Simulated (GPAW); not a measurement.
**Screening of a field by 1T-TiSe2 monolayer**

Aim: the dipole that a field along the normal induces in 1T-TiSe2 monolayer.

Program: GPAW 26.7.0. Level of theory: GPAW, PAW setups; layer in a repeated cell with vacuum, relaxation of atoms and in-plane cell, in the first sound run; inputs show where later runs differ. Results are calculated unless marked as measured.

## 1. The structure

The cell holds 3 atoms: 2 Se and 1 Ti. Its edges and angles: a = 3.540 Å, b = 3.540 Å, c = 19.405 Å, α = 90.0°, β = 90.0°, γ = 120.0°. Vacuum lies along c.

## 2. Relaxing the atoms

Forces are removed first; all later runs use this geometry.

run.py reads:

```python
import json
import numpy as np
from ase import Atoms
from ase.filters import FrechetCellFilter
from ase.optimize import BFGS
from gpaw import GPAW, PW

slab = Atoms(
    ['Se', 'Ti', 'Se'],
    positions=[
        [1.77000, 1.02191, 8.00000],
        [0.00000, 0.00000, 9.70247],
        [-0.00000, 2.04382, 11.40494]],
    cell=[[3.54, 0.0, 0.0], [-1.77, 3.06573, 0.0], [0.0, 0.0, 19.4049]],
    pbc=[True, True, True])

slab.calc = GPAW(mode=PW(600), xc='PBE', kpts={'size': (9, 9, 1), 'gamma': True},
                 occupations={'name': 'fermi-dirac', 'width': 0.05}, nbands='160%',
                 convergence={'density': 1e-05}, maxiter=200,
                 symmetry={'tolerance': 1e-3}, txt='slab.txt')
result = {}
# The in-plane cell is free; stress needs a cell that repeats along all three vectors
path = []
opt = BFGS(FrechetCellFilter(slab, mask=[1, 1, 0, 0, 0, 1]), maxstep=0.2)
opt.attach(lambda: path.append((slab.get_potential_energy(), slab.positions.tolist(), slab.get_forces().tolist())))
result['relaxed'] = bool(opt.run(fmax=0.02, steps=45))
result['path'] = path
result['cell'] = slab.cell.tolist()
print('in-plane lattice', slab.cell.cellpar().round(4)[[0, 1, 5]])
energy = slab.get_potential_energy()
fermi = slab.calc.get_fermi_level()
v = slab.calc.get_electrostatic_potential().mean((0, 1)) - fermi
n = slab.calc.get_pseudo_density().mean((0, 1))
L = slab.cell[2, 2]
z = np.arange(len(v)) * L / len(v)
low, high = slab.positions[:, 2].min(), slab.positions[:, 2].max()
below, above = np.interp([low - 5.8, high + 5.8], z, v)
slopes = [np.interp(x, z, np.gradient(v, z)) for x in (low - 5.8, high + 5.8)]
eps = np.array([[slab.calc.get_eigenvalues(k, s) for k in range(len(slab.calc.get_ibz_k_points()))]
                for s in range(slab.calc.get_number_of_spins())]) - fermi
top, bottom = eps[eps < 0].max(), eps[eps > 0].min()
dipole = slab.get_dipole_moment()[2]
print(f'energy {energy:.4f} eV, Fermi level {fermi:.4f} eV, dipole {dipole:.5f} e A')
print(f'potential 5.8 A off the faces, from the Fermi level: lower {below:.4f} eV, upper {above:.4f} eV')
print(f'slope of the potential there: lower {slopes[0]:.5f}, upper {slopes[1]:.5f} eV/A')
print(f'nearest levels on the mesh: {top:.4f} and {bottom:.4f} eV')
print('magnetic moment', round(slab.get_magnetic_moment(), 3))
result.update(energy=energy, fermi=fermi, dipole=dipole, below=below, above=above, slopes=slopes, edges=[top, bottom],
              z=z.tolist(), v=v.tolist(), n=n.tolist(), positions=slab.positions.tolist(),
              forces=slab.get_forces(apply_constraint=False).tolist(), moments=slab.get_magnetic_moments().tolist())
json.dump(result, open('result.json', 'w'))
```

On the command line:

```
$ OMP_NUM_THREADS=1 OPENBLAS_NUM_THREADS=1 python run.py
```

Log:

```text
Step          Energy          fmax
BFGS:    0      -16.797134        1.357278
BFGS:    1      -16.857193        1.169551
BFGS:    2      -16.989425        0.391218
BFGS:    3      -16.996637        0.201201
BFGS:    4      -16.998830        0.183133
BFGS:    5      -17.015062        0.033094
BFGS:    6      -17.014861        0.002739
in-plane lattice [  3.537   3.537 120.   ]
energy -17.0115 eV, Fermi level -1.7822 eV, dipole 0.00057 e A
potential 5.8 A off the faces, from the Fermi level: lower 5.3802 eV, upper 5.3785 eV
slope of the potential there: lower 0.00035, upper 0.00038 eV/A
nearest levels on the mesh: -0.1807 and 0.0367 eV
magnetic moment 0.0
```

It took 2.7 min on 1 thread of Arm Neoverse V2, shared host; peak memory 0.32 GiB.

Numbers from this step:

```yaml
dipole_along_the_normal: 5.66e-4 e·Å
levels_nearest_the_fermi_level_on_the_mesh: -0.1807, 0.03673 eV from the Fermi level
```

Electrostatic potential energy of an electron (without an applied field's), less the Fermi level, planar mean against z:

```csv
z (Å),"electrostatic potential energy of an electron (without an applied field's), less the Fermi level, planar mean (eV)"
0.0,5.38
0.5,5.38
1.0,5.38
1.5,5.38
2.0,5.38
2.5,5.38
3.0,5.38
3.5,5.38
4.0,5.38
4.5,5.38
5.0,5.38
5.5,5.36
6.0,5.31
6.5,5.06
7.0,3.89
7.5,-1.17
8.0,-14.9
8.5,-10.5
9.0,-4.61
9.5,-11.6
10.0,-10.0
10.5,-4.51
11.0,-13.1
11.5,-12.2
12.0,0.380
12.5,4.25
13.0,5.13
13.5,5.32
14.0,5.36
14.5,5.37
15.0,5.38
15.5,5.38
16.0,5.38
16.5,5.38
17.0,5.38
17.5,5.38
18.0,5.38
18.5,5.38
19.0,5.38
```

The pseudo valence density, planar mean by z:

z (Å), pseudo valence density, planar mean (e/Å³) and a bar from the least value:
```
     0.00       0.00 
     0.52       0.00 
     1.04       0.00 
     1.56       0.00 
     2.08       0.00 
     2.60       0.00 
     3.12       0.00 
     3.64       0.00 
     4.16       0.00 
     4.68       0.00 
     5.20       0.00 
     5.72       0.00 
     6.24       0.01 
     6.76       0.04 #
     7.28       0.16 #####
     7.80       0.34 ##########
     8.32       0.28 ########
     8.84       0.37 ###########
     9.36       0.73 ######################
     9.88       1.01 ##############################
    10.40       0.39 ############
    10.92       0.39 ############
    11.44       0.26 ########
    11.95       0.23 #######
    12.47       0.06 ##
    12.99       0.01 
    13.51       0.00 
    14.03       0.00 
    14.55       0.00 
    15.07       0.00 
    15.59       0.00 
    16.11       0.00 
    16.63       0.00 
    17.15       0.00 
    17.67       0.00 
    18.19       0.00 
    18.71       0.00 
    19.23       0.00
```

The relaxation lowered the energy of the cell by 0.220 eV (energies extrapolated to zero smearing; the optimiser's log prints free energies). The largest force left on a free atom is 0.0027 eV/Å.

## 3. Plane waves, PBE

The work function is the vacuum plateau of the electrostatic potential less the Fermi level; a dipole layer lets the two faces have plateaus of their own.

This step: GPAW, PAW setups; slab in vacuum (GPAW 26.7.0).

The cell differs from the one that the last finished run ended in (c 19.405 → 19.103 Å).

run.py, as its differences from that of step 2:

```diff
@@ -3,4 +3,2 @@
 from ase import Atoms
-from ase.filters import FrechetCellFilter
-from ase.optimize import BFGS
 from gpaw import GPAW, PW
@@ -10,21 +8,14 @@
     positions=[
-        [1.77000, 1.02191, 8.00000],
-        [0.00000, 0.00000, 9.70247],
-        [-0.00000, 2.04382, 11.40494]],
-    cell=[[3.54, 0.0, 0.0], [-1.77, 3.06573, 0.0], [0.0, 0.0, 19.4049]],
-    pbc=[True, True, True])
+        [1.76850, 1.02105, 8.00000],
+        [0.00000, -0.00000, 9.55168],
+        [-0.00000, 2.04209, 11.10336]],
+    cell=[[3.53701, -0.0, 0.0], [-1.7685, 3.06314, 0.0], [0.0, 0.0, 19.1034]],
+    pbc=[True, True, False])
 
-slab.calc = GPAW(mode=PW(600), xc='PBE', kpts={'size': (9, 9, 1), 'gamma': True},
+slab.calc = GPAW(mode=PW(400), xc='PBE', kpts={'size': (9, 9, 1), 'gamma': True},
                  occupations={'name': 'fermi-dirac', 'width': 0.05}, nbands='160%',
                  convergence={'density': 1e-05}, maxiter=200,
+                 poissonsolver={'dipolelayer': 'xy'},
                  symmetry={'tolerance': 1e-3}, txt='slab.txt')
 result = {}
-# The in-plane cell is free; stress needs a cell that repeats along all three vectors
-path = []
-opt = BFGS(FrechetCellFilter(slab, mask=[1, 1, 0, 0, 0, 1]), maxstep=0.2)
-opt.attach(lambda: path.append((slab.get_potential_energy(), slab.positions.tolist(), slab.get_forces().tolist())))
-result['relaxed'] = bool(opt.run(fmax=0.02, steps=45))
-result['path'] = path
-result['cell'] = slab.cell.tolist()
-print('in-plane lattice', slab.cell.cellpar().round(4)[[0, 1, 5]])
 energy = slab.get_potential_energy()
```

Log:

```text
energy -16.9353 eV, Fermi level -1.7245 eV, dipole -0.00028 e A
potential 5.8 A off the faces, from the Fermi level: lower 5.3758 eV, upper 5.3828 eV
slope of the potential there: lower -0.00007, upper 0.00007 eV/A
nearest levels on the mesh: -0.1819 and 0.0369 eV
magnetic moment 0.0
```

Run time: 18 s. Hardware: 1 thread; peak memory 0.19 GiB.

This step gave:

| Item | Value |
| --- | --- |
| dipole along the normal | -2.76e-4 e·Å |
| levels nearest the Fermi level on the mesh | -0.1819, 0.03688 eV from the Fermi level |
| upper work function | 5.383 eV |
| lower work function | 5.376 eV |

Table of electrostatic potential energy of an electron (without an applied field's), less the Fermi level, planar mean by z:

```
z (Å)  electrostatic potential energy of an electron (without an applied field's), less the Fermi level, planar mean (eV)
  0.0                                                                                                                5.38
  0.5                                                                                                                5.38
  1.0                                                                                                                5.38
  1.5                                                                                                                5.38
  2.0                                                                                                                5.38
  2.5                                                                                                                5.38
  3.0                                                                                                                5.38
  3.5                                                                                                                5.38
  4.0                                                                                                                5.38
  4.5                                                                                                                5.37
  5.0                                                                                                                5.37
  5.5                                                                                                                5.35
  6.0                                                                                                                5.26
  6.5                                                                                                                4.86
  7.0                                                                                                                3.03
  7.5                                                                                                               -4.52
  8.0                                                                                                               -16.9
  8.5                                                                                                               -7.04
  9.0                                                                                                               -5.91
  9.5                                                                                                               -13.1
 10.0                                                                                                               -7.41
 10.5                                                                                                               -5.48
 11.0                                                                                                               -16.3
 11.5                                                                                                               -7.44
 12.0                                                                                                                2.18
 12.5                                                                                                                4.67
 13.0                                                                                                                5.23
 13.5                                                                                                                5.35
 14.0                                                                                                                5.37
 14.5                                                                                                                5.38
 15.0                                                                                                                5.38
 15.5                                                                                                                5.38
 16.0                                                                                                                5.38
 16.5                                                                                                                5.38
 17.0                                                                                                                5.38
 17.5                                                                                                                5.38
 18.0                                                                                                                5.38
 18.5                                                                                                                5.38
```

Pseudo valence density, planar mean against z:

| z (Å) | pseudo valence density, planar mean (e/Å³) |
| --- | --- |
| 0.00 | 2.2e-6 |
| 0.64 | -2.2e-6 |
| 1.27 | 2.3e-6 |
| 1.91 | -2.2e-6 |
| 2.55 | 2.6e-6 |
| 3.18 | 0 |
| 3.82 | 1.1e-5 |
| 4.46 | 5.3e-5 |
| 5.31 | 7.0e-4 |
| 5.94 | 0.00481 |
| 6.58 | 0.0336 |
| 7.22 | 0.195 |
| 7.85 | 0.243 |
| 8.49 | 0.400 |
| 9.13 | 0.616 |
| 9.76 | 0.950 |
| 10.40 | 0.371 |
| 11.04 | 0.215 |
| 11.67 | 0.294 |
| 12.31 | 0.0631 |
| 12.95 | 0.00918 |
| 13.58 | 0.00133 |
| 14.43 | 1.1e-4 |
| 15.07 | 1.4e-5 |
| 15.71 | 5.1e-6 |
| 16.34 | -1.9e-6 |
| 16.98 | 2.4e-6 |
| 17.62 | -2.2e-6 |
| 18.25 | 2.3e-6 |
| 18.89 | -2.1e-6 |

The potential is flat to 7.1e-5 eV/Å where it is read, so the vacuum is wide enough.

## 4. Field on

A uniform field along the normal polarises the slab; the atoms stay fixed, so this is the electronic response alone.

run.py, as its differences from that of step 3:

```diff
@@ -4,2 +4,3 @@
 from gpaw import GPAW, PW
+from gpaw.external import ConstantElectricField
 
@@ -18,2 +19,3 @@
                  poissonsolver={'dipolelayer': 'xy'},
+                 external=ConstantElectricField(-0.2, [0, 0, 1]),
                  symmetry={'tolerance': 1e-3}, txt='slab.txt')
```

Log:

```text
energy -16.9417 eV, Fermi level -1.7261 eV, dipole -0.06369 e A
potential 5.8 A off the faces, from the Fermi level: lower 4.8499 eV, upper 5.9136 eV
slope of the potential there: lower -0.00006, upper 0.00008 eV/A
nearest levels on the mesh: -0.1820 and 0.0369 eV
magnetic moment 0.0
```

Elapsed: 62 s, on 1 thread; peak memory 0.25 GiB.

Numbers from this step:

```
dipole along the normal                                         : -0.06369 e·Å
levels nearest the Fermi level on the mesh                      : -0.1820, 0.03689 eV from the Fermi level
potential below the slab, the applied field's own ramp left out : 4.850 eV from the Fermi level
potential above the slab, the applied field's own ramp left out : 5.914 eV from the Fermi level
```

Table of electrostatic potential energy of an electron (without an applied field's), less the Fermi level, planar mean by z:

z (Å), electrostatic potential energy of an electron (without an applied field's), less the Fermi level, planar mean (eV) and a bar from the least value:
```
      0.0        5.4 #############################
      0.5        4.8 #############################
      1.0        4.8 #############################
      1.5        4.8 #############################
      2.0        4.8 #############################
      2.5        4.8 #############################
      3.0        4.8 #############################
      3.5        4.8 #############################
      4.0        4.8 #############################
      4.5        4.8 #############################
      5.0        4.8 #############################
      5.5        4.8 #############################
      6.0        4.7 ############################
      6.5        4.4 ############################
      7.0        2.6 ##########################
      7.5       -4.9 ################
      8.0      -17.2 
      8.5       -7.2 #############
      9.0       -6.0 ###############
      9.5      -13.1 #####
     10.0       -7.3 #############
     10.5       -5.3 ###############
     11.0      -16.0 ##
     11.5       -7.1 #############
     12.0        2.6 ##########################
     12.5        5.2 #############################
     13.0        5.7 ##############################
     13.5        5.9 ##############################
     14.0        5.9 ##############################
     14.5        5.9 ##############################
     15.0        5.9 ##############################
     15.5        5.9 ##############################
     16.0        5.9 ##############################
     16.5        5.9 ##############################
     17.0        5.9 ##############################
     17.5        5.9 ##############################
     18.0        5.9 ##############################
     18.5        5.9 ##############################
```

The dipole is now -0.0637 e Å, against -2.8e-4 in the run without a field.

## 5. Field on

run.py, as its differences from that of step 4:

```diff
@@ -19,3 +19,3 @@
                  poissonsolver={'dipolelayer': 'xy'},
-                 external=ConstantElectricField(-0.2, [0, 0, 1]),
+                 external=ConstantElectricField(-0.1, [0, 0, 1]),
                  symmetry={'tolerance': 1e-3}, txt='slab.txt')
```

Log:

```text
energy -16.9369 eV, Fermi level -1.7249 eV, dipole -0.03184 e A
potential 5.8 A off the faces, from the Fermi level: lower 5.1140 eV, upper 5.6458 eV
slope of the potential there: lower -0.00006, upper 0.00008 eV/A
nearest levels on the mesh: -0.1819 and 0.0369 eV
magnetic moment 0.0
```

Elapsed: 59 s, on 1 thread; peak memory 0.25 GiB.

Numbers from this step:

* dipole along the normal: -0.03184 e·Å
* levels nearest the Fermi level on the mesh: -0.1819, 0.03688 eV from the Fermi level
* potential below the slab, the applied field's own ramp left out: 5.114 eV from the Fermi level
* potential above the slab, the applied field's own ramp left out: 5.646 eV from the Fermi level

The electrostatic potential energy of an electron (without an applied field's), less the Fermi level, planar mean by z:

z (Å), electrostatic potential energy of an electron (without an applied field's), less the Fermi level, planar mean (eV) and a bar from the least value:
```
        0        5.4 ##############################
        1        5.1 #############################
        2        5.1 #############################
        3        5.1 #############################
        4        5.1 #############################
        5        5.1 #############################
        6        5.0 #############################
        7        2.8 ##########################
        8      -17.1 
        9       -6.0 ###############
       10       -7.4 #############
       11      -16.2 #
       12        2.4 ##########################
       13        5.5 ##############################
       14        5.6 ##############################
       15        5.6 ##############################
       16        5.6 ##############################
       17        5.6 ##############################
       18        5.6 ##############################
```

The dipole is now -0.0318 e Å, against -2.8e-4 in the run without a field.

(Part 1 of 2 ends here.)

[Logs are printed without paths, hosts, clocks, repeated set-up lines and the standing remarks that a program may print on its own settings, such as how far it seeks lower states.]

[Hosts, paths, dates, database ids (printed as entryN), source tags and the programs' standing remarks are cut or masked in the printed files.]
